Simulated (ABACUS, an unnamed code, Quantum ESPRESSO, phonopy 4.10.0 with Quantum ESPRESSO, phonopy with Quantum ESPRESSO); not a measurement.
## Cs3TeCl (Pm-3m): zone-centre modes from displaced atoms

Is this structure of Cs3TeCl (Pm-3m) stable at the zone centre?

Method: DFT LDA, scalar-relativistic, plane waves, PseudoDojo norm-conserving pseudopotentials (first level), in Quantum ESPRESSO 7.5.

The structure was built from a prototype and need not be the compound's stable phase.

**1. Set-up**

It takes space group Pm-3m (No. 221, cubic). Conventional cell: a = 7.372 Å, b = 7.372 Å, c = 7.372 Å, α = 90.00°, β = 90.00°, γ = 90.00°. Nearest to Te lie 6 Cs at 3.69 Å. Cs has 2 Te at 3.69 Å nearest. Farther neighbours and most contacts between anions are not listed.

**2. A probe with smearing**

A cheap run with smearing and empty bands tells whether the crystal has a gap, which sets the smearing width and the k meshes later on.

This step: DFT LDA, scalar-relativistic, plane waves, PAW; PAW set soft_1 (unnamed code).

input.yaml

```yaml
crystal:
  lattice:
    - [7.372, 0.0, 0.0]
    - [0.0, 7.372, 0.0]
    - [0.0, 0.0, 7.372]
  atoms:
    - { symbol: Cl, position: [0.0, 0.0, 0.0] }
    - { symbol: Te, position: [0.5, 0.5, 0.5] }
    - { symbol: Cs, position: [0.5, 0.5, 0.0] }
    - { symbol: Cs, position: [0.5, 0.0, 0.5] }
    - { symbol: Cs, position: [0.0, 0.5, 0.5] }
kpoints:
  mp_grid: { grid: [4, 4, 4] }
hamiltonian:
  xc: lda
  pseudopotentials: { kind: paw, paw: { folder: soft_1 }, xc_functional: pbe }
scf:
  occupations: { method: gaussian, width: 0.1 }
output:
  forces: true
  stress: true
  eigenvalues: true
```

On the command line:

```bash
dft run input.yaml --threads 2 --pin off --max-ram 5120MiB --backend cpu --events-out ev --progress --plain --runs-dir out
```

Numbers of over 12 decimals in the logs are rounded to 6 here.

The program printed:

```text
Engine: dft, x86_64-unknown-linux-gnu
Pseudopotentials: kind: paw
Pseudopotential: Cl, paw, valence charge 7, recommended cutoff 420 eV (normal), soft_1/Cl.paw
Pseudopotential: Te, paw, valence charge 16, recommended cutoff 420 eV (normal), soft_1/Te.paw
Pseudopotential: Cs, paw, valence charge 9, recommended cutoff 420 eV (normal), soft_1/Cs.paw
Functional definition: SPW92
  exchange = slater_x
  correlation = pw_c
Crystal: 5 atoms, lattice volume = 400.642 Å³
Basis set: ecut = 420 eV, 7809 PW (Γ)
Bands: 30, of which v1, the nominal top of the filled ones, is band 25 counted from 1 (24 counted from 0)
Symmetry: 48 space group operations
Space group: Pm-3m (ITA 221), of the structure as read, at distance tolerance 7.4e-5 Å
k-points: 10 of 64
Non-local potential: Cl, projectors of the file, l = 0: 2, l = 1: 2, l = 2: 1
Non-local potential: Te, projectors of the file, l = 0: 2, l = 1: 2, l = 2: 2, l = 3: 1
[...]
Σ components = -24391.211189   (vs F -24391.211189, Δ=0.00e0)
--- Forces (eV/Å), atoms counted from 1 ---
  atom   1  Cl    -0.00000000    -0.00000000     0.00000000
  atom   2  Te     0.00000000    -0.00000000     0.00000000
  atom   3  Cs     0.00000000    -0.00000000     0.00000000
  atom   4  Cs     0.00000000    -0.00000000     0.00000000
  atom   5  Cs     0.00000000     0.00000000    -0.00000000
  max |Σ_I F_I| component: 7.89e-29 eV/Å
--- Stress (GPa, compression-positive) ---
       -0.843188       0.000000       0.000000
        0.000000      -0.843188       0.000000
        0.000000       0.000000      -0.843188
  P = ⅓ Tr σ = -0.8432 GPa (-8.432 kbar)
--- Band table (eV; the first three rows and the last of 10) ---
  k-point 0: bands = [... 21 lower, -0.2533, 0.9186, 0.9186, 0.9186, 2.2029, 3.7594, 3.7594, 3.9322]
  k-point 1: bands = [... 21 lower, -0.2558, 0.4956, 0.8791, 0.8791, 2.5217, 3.7399, 4.0024, 4.0115]
  k-point 2: bands = [... 21 lower, -0.2582, 0.1509, 0.8419, 0.8419, 3.1079, 3.3060, 4.0882, 4.3968]
  k-point 9: bands = [... 21 lower, -0.2697, 0.0295, 0.0295, 0.0295, 3.9054, 4.2362, 4.2362, 4.2362]
[key lines of the parts left out:]
SCF converged after 9 iterations
Free energy (F): -24391.211189 eV
Fermi energy:    1.565086 eV
```

Elapsed: 5.1 s, on 2 threads of Intel Xeon Platinum 8488C (Sapphire Rapids), shared host; peak memory 0.62 GiB; 8.8 s of CPU time.

Numbers from this step:

| Quantity | Value |
| --- | --- |
| pressure | -0.8432 GPa |
| gap on the k-mesh | 1.284 eV |
| volume per atom | 80.13 Å³ |

A gap of 1.3 eV opens on this mesh, so the crystal is taken as an insulator; the start stands at -0.84 GPa.

**3. Relaxing the cell, ABACUS LDA**

A level has its own equilibrium cell, which is sought here. Plane waves with PseudoDojo NC potentials: the basis doesn't move with the atoms and converges with the cutoff.

This step: DFT LDA, scalar-relativistic, plane waves, PseudoDojo norm-conserving pseudopotentials (ABACUS 3.10.1).

relax.py

```python
import os
import numpy as np
from ase.io import read, write
import re
import subprocess
from ase.calculators.calculator import Calculator, all_changes
from ase.data import atomic_masses, atomic_numbers
from ase.units import Bohr, GPa
from ase.constraints import FixSymmetry
from ase.optimize import BFGS
from ase.filters import FrechetCellFilter

INPUT = """INPUT_PARAMETERS
calculation scf
basis_type pw
dft_functional lda
ecutwfc 86.0
pseudo_dir ../pseudo
smearing_method gauss
smearing_sigma 0.002
scf_thr 1e-10
scf_nmax 200
mixing_type broyden
mixing_beta 0.5
symmetry 1
cal_force 1
cal_stress 1
"""
KPT = "K_POINTS\n0\nGamma\n4 4 4 0 0 0\n"


class Abacus(Calculator):
    implemented_properties = ['energy', 'free_energy', 'forces', 'stress']

    def calculate(self, atoms=None, properties=None, system_changes=all_changes):
        super().calculate(atoms, properties, system_changes)
        a, d = self.atoms, self.directory
        elements = list(dict.fromkeys(a.symbols))
        stru = 'ATOMIC_SPECIES\n' + ''.join(f'{e} {atomic_masses[atomic_numbers[e]]:.4f} {e}.upf\n' for e in elements)
        stru += f'\nLATTICE_CONSTANT\n{1 / Bohr:.10f}\n\nLATTICE_VECTORS\n' + ''.join('%.10f %.10f %.10f\n' % tuple(v) for v in a.cell)
        stru += '\nATOMIC_POSITIONS\nDirect\n'
        for e in elements:
            x = a.get_scaled_positions(wrap=False)[a.symbols == e]
            stru += f'\n{e}\n0.0\n{len(x)}\n' + ''.join('%.10f %.10f %.10f 1 1 1\n' % tuple(v) for v in x)
        os.makedirs(d, exist_ok=True)
        for name, text in (('INPUT', INPUT), ('KPT', KPT), ('STRU', stru)):
            open(f'{d}/{name}', 'w').write(text)
        subprocess.run('abacus > abacus.out', shell=True, cwd=d, check=True)
        log = open(f'{d}/OUT.ABACUS/running_scf.log').read()
        if 'convergence has not been achieved' in log:
            raise RuntimeError('SCF not converged')
        rows = lambda head, n, k: np.array([l.split()[-3:] for l in log.split(head)[-1].split('\n') if len(l.split()) == k and re.search(r'\d\.\d', l)][:n], float)
        self.results['energy'] = self.results['free_energy'] = float(re.findall(r'!FINAL_ETOT_IS\s+(\S+)', log)[-1])
        self.results['forces'] = rows('TOTAL-FORCE (eV/Angstrom)', len(a), 4)
        if 'TOTAL-STRESS' in log:
            self.results['stress'] = -rows('TOTAL-STRESS (KBAR)', 3, 3).flat[[0, 4, 8, 5, 2, 1]] * 0.1 * GPa


def calculator(label):
    return Abacus(directory=label)

atoms = read('POSCAR')
atoms.set_constraint(FixSymmetry(atoms, symprec=1e-3))
atoms.calc = calculator('relax')
opt = BFGS(FrechetCellFilter(atoms), trajectory='relax.traj')
if not opt.run(fmax=0.002, steps=80):
    raise RuntimeError('relaxation not converged')
print('cell', atoms.cell.cellpar().round(4), 'volume per atom', round(atoms.get_volume() / len(atoms), 4))
```

POSCAR

```
Cl Te Cs
 1.0000000000000000
     7.3719999999999999    0.0000000000000000    0.0000000000000000
     0.0000000000000000    7.3719999999999999    0.0000000000000000
     0.0000000000000000    0.0000000000000000    7.3719999999999999
 Cl  Te  Cs 
   1   1   3
Direct
  0.0000000000000000  0.0000000000000000  0.0000000000000000
  0.4999999999999999  0.4999999999999999  0.4999999999999999
  0.4999999999999999  0.4999999999999999  0.0000000000000000
  0.4999999999999999  0.0000000000000000  0.4999999999999999
  0.0000000000000000  0.4999999999999999  0.4999999999999999
```

On the command line:

```bash
OMP_NUM_THREADS=2 python relax.py
```

The program printed:

```text
Info: Local MPI proc number: 1,OpenMP thread number: 2,Total thread number: 2,Local thread limit: 192
Info: Local MPI proc number: 1,OpenMP thread number: 2,Total thread number: 2,Local thread limit: 192
```

The run was cut off at its time limit.

The time allotted to this level ran out, so this level gives no phonons.

**4. Forces on displaced atoms, Quantum ESPRESSO LDA**

At the zone centre all cells move alike, so single atoms of the unit cell are moved, by 0.03 Å along the few directions that symmetry leaves unlike. Plane waves with PseudoDojo NC potentials: the basis doesn't move with the atoms and converges with the cutoff. No relaxation ended before, so this is the starting cell.

This step: DFT LDA, scalar-relativistic, plane waves, PseudoDojo norm-conserving pseudopotentials (Quantum ESPRESSO 7.5).

forces.py

```python
import os
import numpy as np
from ase.io import read, write
from ase.calculators.espresso import Espresso, EspressoProfile
from glob import glob

def calculator(label):
    return Espresso(profile=EspressoProfile(command='mpirun -n 2 pw.x -nk 2', pseudo_dir=os.path.abspath('pseudo')), directory=label,
                    pseudopotentials={'Cl': 'Cl.upf', 'Te': 'Te.upf', 'Cs': 'Cs.upf'}, kpts=(4, 4, 4),
                    input_data=dict(ecutwfc=68.0, ecutrho=272.0, occupations='smearing', smearing='gaussian', degauss=0.002, conv_thr=1e-10,
                                    mixing_beta=0.7, electron_maxstep=200, tprnfor=True, tstress=False))

forces = []
for name in sorted(glob('POSCAR-*')):
    atoms = read(name, format='vasp')
    atoms.calc = calculator(name.replace('POSCAR', 'disp'))
    forces.append(atoms.get_forces())
    print(name, 'energy', round(atoms.get_potential_energy(), 6), 'eV  largest force', round(float(abs(forces[-1]).max()), 5), 'eV/A', flush=True)
np.save('forces.npy', np.array(forces))
```

POSCAR is that of step 3.

displace.py

```python
import phonopy
from phonopy.interface.calculator import read_crystal_structure, write_supercells_with_displacements

cell, info = read_crystal_structure('POSCAR', interface_mode='vasp')
ph = phonopy.Phonopy(cell, supercell_matrix=[1, 1, 1], primitive_matrix='P')
ph.generate_displacements(distance=0.03)
write_supercells_with_displacements('vasp', ph.supercell, ph.supercells_with_displacements)
ph.save('phonopy_disp.yaml')
print(len(ph.supercells_with_displacements), 'displaced supercells of', len(ph.supercell), 'atoms')
```

On the command line:

```bash
python displace.py
python forces.py
```

The program printed:

```text
POSCAR-001 energy -5211.745285 eV  largest force 0.00818 eV/A
POSCAR-002 energy -5211.744421 eV  largest force 0.04947 eV/A
POSCAR-003 energy -5211.744757 eV  largest force 0.03941 eV/A
```

The largest force components lie between 0.0082 and 0.049 eV/Å.

**5. Force constants by phonopy, Quantum ESPRESSO LDA**

Forces over shifts give the constants, symmetry fills in the rest, and the drift of the forces is removed so that the acoustic modes vanish at Γ.

phonons.py

```python
import numpy as np
import phonopy

ph = phonopy.load('phonopy_disp.yaml', produce_fc=False, is_nac=False)
f = np.load('forces.npy')
ph.forces = f - f.mean(axis=1, keepdims=True)
ph.produce_force_constants()
ph.symmetrize_force_constants()
ph.run_qpoints([[0, 0, 0]])
print('THz', np.round(ph.qpoints.frequencies[0], 3))
ph.set_irreps([0, 0, 0], degeneracy_tolerance=0.05)
ph.show_irreps()
```

On the command line:

```bash
python phonons.py
```

The program printed:

```text
THz [-1.627 -1.627 -1.627 -0.448 -0.448 -0.448 -0.    -0.     0.     1.239
  1.239  1.239  2.412  2.412  2.412]

-------------------------------
  Irreducible representations
-------------------------------
q-point: [0. 0. 0.]
Point group: m-3m
Point group at q-point: m-3m

Original rotation matrices:

     1         2         3         4         5         6
 --------  --------  --------  --------  --------  --------
  1  0  0  -1  0  0   0 -1  0   0  1  0  -1  0  0   1  0  0
  0  1  0   0 -1  0   1  0  0  -1  0  0   0 -1  0   0  1  0
  0  0  1   0  0 -1   0  0  1   0  0 -1   0  0  1   0  0 -1

     7         8         9        10        11        12
 --------  --------  --------  --------  --------  --------
  0  1  0   0 -1  0   1  0  0  -1  0  0   0 -1  0   0  1  0
 -1  0  0   1  0  0   0 -1  0   0  1  0  -1  0  0   1  0  0
  0  0  1   0  0 -1   0  0 -1   0  0  1   0  0 -1   0  0  1

    13        14        15        16        17        18
 --------  --------  --------  --------  --------  --------
 -1  0  0   1  0  0   0  1  0   0 -1  0   0  0  1   0  0 -1
  0  1  0   0 -1  0   1  0  0  -1  0  0   1  0  0  -1  0  0
  0  0 -1   0  0  1   0  0 -1   0  0  1   0  1  0   0 -1  0

    19        20        21        22        23        24
 --------  --------  --------  --------  --------  --------
  0  0  1   0  0 -1   0  0  1   0  0 -1   0  0  1   0  0 -1
  0 -1  0   0  1  0  -1  0  0   1  0  0   0  1  0   0 -1  0
  1  0  0  -1  0  0   0 -1  0   0  1  0  -1  0  0   1  0  0

    25        26        27        28        29        30
 --------  --------  --------  --------  --------  --------
  0  0 -1   0  0  1   0  0 -1   0  0  1   0  0 -1   0  0  1
  1  0  0  -1  0  0   0 -1  0   0  1  0  -1  0  0   1  0  0
  0 -1  0   0  1  0  -1  0  0   1  0  0   0  1  0   0 -1  0

    31        32        33        34        35        36
 --------  --------  --------  --------  --------  --------
  0  0 -1   0  0  1   0  1  0   0 -1  0   1  0  0  -1  0  0
[...]
37        38        39        40        41        42
 --------  --------  --------  --------  --------  --------
[...]
43        44        45        46        47        48
 --------  --------  --------  --------  --------  --------
[...]
Transformation matrix:

 1.000  0.000  0.000
 0.000  1.000  0.000
 0.000  0.000  1.000

Rotation matrices after transformation matrix:

     E         i        C4        S4       C4^2       sgh
 --------  --------  --------  --------  --------  --------
[...]
C4        S4       C4^2       sgh       C2        sgd
 --------  --------  --------  --------  --------  --------
[...]
C4^2       sgh       C2        sgd       C3        S6
 --------  --------  --------  --------  --------  --------
[...]
C2        sgd       C3        S6        C4        S4
 --------  --------  --------  --------  --------  --------
[...]
C3        S6        C2        sgd       C3        S6
 --------  --------  --------  --------  --------  --------
[...]
C4        S4        C3        S6        C4        S4
 --------  --------  --------  --------  --------  --------
[...]
0  1  0   0 -1  0   0  0  1   0  0 -1   0  0  1   0  0 -1
  1  0  0  -1  0  0   1  0  0  -1  0  0   0 -1  0   0  1  0

    C3        S6        C2        sgd       C3        S6
 --------  --------  --------  --------  --------  --------
  0 -1  0   0  1  0  -1  0  0   1  0  0   0 -1  0   0  1  0
  0  0  1   0  0 -1   0  0  1   0  0 -1   0  0 -1   0  0  1
 -1  0  0   1  0  0   0  1  0   0 -1  0   1  0  0  -1  0  0

    C2        sgd       C3        S6        C4        S4
 --------  --------  --------  --------  --------  --------
 -1  0  0   1  0  0   0  1  0   0 -1  0   1  0  0  -1  0  0
  0  0 -1   0  0  1   0  0 -1   0  0  1   0  0 -1   0  0  1
  0 -1  0   0  1  0  -1  0  0   1  0  0   0  1  0   0 -1  0

Character table:

  1 (  -1.627): T1u
    ( 3,   0.0) ( 3, 180.0) ( 1,   0.0) ( 1, 180.0) ( 1, 180.0) ( 1,   0.0)
    ( 1,   0.0) ( 1, 180.0) ( 1, 180.0) ( 1,   0.0) ( 1, 180.0) ( 1,   0.0)
    ( 1, 180.0) ( 1,   0.0) ( 1, 180.0) ( 1,   0.0) ( 0,   0.0) ( 0,   0.0)
    ( 1, 180.0) ( 1,   0.0) ( 0,   0.0) ( 0,   0.0) ( 1,   0.0) ( 1, 180.0)
    ( 0,   0.0) ( 0,   0.0) ( 1, 180.0) ( 1,   0.0) ( 0,   0.0) ( 0,   0.0)
    ( 1,   0.0) ( 1, 180.0) ( 0,   0.0) ( 0,   0.0) ( 1,   0.0) ( 1, 180.0)
    ( 0,   0.0) ( 0,   0.0) ( 1, 180.0) ( 1,   0.0) ( 0,   0.0) ( 0,   0.0)
    ( 1, 180.0) ( 1,   0.0) ( 0,   0.0) ( 0,   0.0) ( 1,   0.0) ( 1, 180.0)

  4 (  -0.448): T2u
    ( 3,   0.0) ( 3, 180.0) ( 1, 180.0) ( 1,   0.0) ( 1, 180.0) ( 1,   0.0)
    ( 1, 180.0) ( 1,   0.0) ( 1, 180.0) ( 1,   0.0) ( 1,   0.0) ( 1, 180.0)
    ( 1, 180.0) ( 1,   0.0) ( 1,   0.0) ( 1, 180.0) ( 0,   0.0) ( 0,   0.0)
    ( 1,   0.0) ( 1, 180.0) ( 0,   0.0) ( 0,   0.0) ( 1, 180.0) ( 1,   0.0)
    ( 0,   0.0) ( 0,   0.0) ( 1,   0.0) ( 1, 180.0) ( 0,   0.0) ( 0,   0.0)
    ( 1, 180.0) ( 1,   0.0) ( 0,   0.0) ( 0,   0.0) ( 1, 180.0) ( 1,   0.0)
    ( 0,   0.0) ( 0,   0.0) ( 1,   0.0) ( 1, 180.0) ( 0,   0.0) ( 0,   0.0)
    ( 1,   0.0) ( 1, 180.0) ( 0,   0.0) ( 0,   0.0) ( 1, 180.0) ( 1,   0.0)

  7 (  -0.000): T1u
[...]
10 (   1.239): T1u
[...]
13 (   2.412): T1u
    ( 3,   0.0) ( 3, 180.0) ( 1,   0.0) ( 1, 180.0) ( 1, 180.0) ( 1,   0.0)
    ( 1,   0.0) ( 1, 180.0) ( 1, 180.0) ( 1,   0.0) ( 1, 180.0) ( 1,   0.0)
    ( 1, 180.0) ( 1,   0.0) ( 1, 180.0) ( 1,   0.0) ( 0,   0.0) ( 0,   0.0)
    ( 1, 180.0) ( 1,   0.0) ( 0,   0.0) ( 0,   0.0) ( 1,   0.0) ( 1, 180.0)
    ( 0,   0.0) ( 0,   0.0) ( 1, 180.0) ( 1,   0.0) ( 0,   0.0) ( 0,   0.0)
    ( 1,   0.0) ( 1, 180.0) ( 0,   0.0) ( 0,   0.0) ( 1,   0.0) ( 1, 180.0)
    ( 0,   0.0) ( 0,   0.0) ( 1, 180.0) ( 1,   0.0) ( 0,   0.0) ( 0,   0.0)
    ( 1, 180.0) ( 1,   0.0) ( 0,   0.0) ( 0,   0.0) ( 1,   0.0) ( 1, 180.0)
```

Worked out from the results:

| Property | Result |
| --- | --- |
| highest optical zone-centre mode (no LO-TO term) | 80.44 cm⁻¹ |
| lowest optical zone-centre mode | -54.28 cm⁻¹ |

No LO-TO term; unit eigenvectors of the mass-weighted matrix. The modes at Γ (shares of kinetic energy by element, %) (negative means imaginary):

```
mode  frequency (cm⁻¹)  symmetry  Cl %  Te %  Cs %
   1             -54.3       T1u    79     1    20
   2             -54.3       T1u    79     1    20
   3             -54.3       T1u    79     1    20
   4             -15.0       T2u     0     0   100
   5             -15.0       T2u     0     0   100
   6             -15.0       T2u     0     0   100
   7               0.0       T1u     6    23    71
   8               0.0       T1u     6    23    71
   9               0.0       T1u     6    23    71
  10              41.3       T1u    14    29    56
  11              41.3       T1u    14    29    56
  12              41.3       T1u    14    29    56
  13              80.4       T1u     0    47    53
  14              80.4       T1u     0    47    53
  15              80.4       T1u     0    47    53
```

Displacements in mode 2 (-54.3 cm⁻¹), the largest set to 1:
```
Cl1  0.00 -0.02  1.00
Te2  0.00  0.00  0.06
Cs3  0.00  0.00  0.04
Cs4  0.00  0.00 -0.18
Cs5  0.00  0.00 -0.18
```

Displacements in mode 12 (41.3 cm⁻¹), the largest set to 1:
```
Cl1  0.00 -0.66 -1.00
Te2  0.00  0.49  0.75
Cs3  0.00 -0.36  0.65
Cs4  0.00  0.43 -0.55
Cs5  0.00 -0.36 -0.55
```

The lowest optical mode at Γ is imaginary, 54i cm⁻¹.

**6. Outcome**

```
highest optical zone-centre mode (no LO-TO term) (first level) : 80.4 cm⁻¹
```

What this shows: With Quantum ESPRESSO LDA the optical modes of Cs3TeCl at the zone centre run from 54i to 80 cm⁻¹, so the structure is a saddle point at this level. Without the LO-TO term the highest polar mode is the transverse one. No phonons were obtained from ABACUS LDA. No LO-TO term was added to the displaced-cell results, so polar modes near Γ lack their splitting. These are harmonic frequencies in the cell as listed, which was not relaxed: anharmonic shifts and linewidths are left out, and soft modes can hang on that cell. Spin-orbit coupling is left out, which can matter for the heavy elements here. The unnamed code's run uses PAW files made for PBE under another functional. The structure is a hypothetical one, built on a prototype.

[Host names and launcher messages were left out of these logs when they were recorded.]

[Logs are printed without paths, hosts, clocks, repeated set-up lines and the standing remarks that a program may print on its own settings, such as how far it seeks lower states.]

[Hosts, paths, dates, database ids (printed as entryN), source tags and the programs' standing remarks are cut or masked in the printed files.]
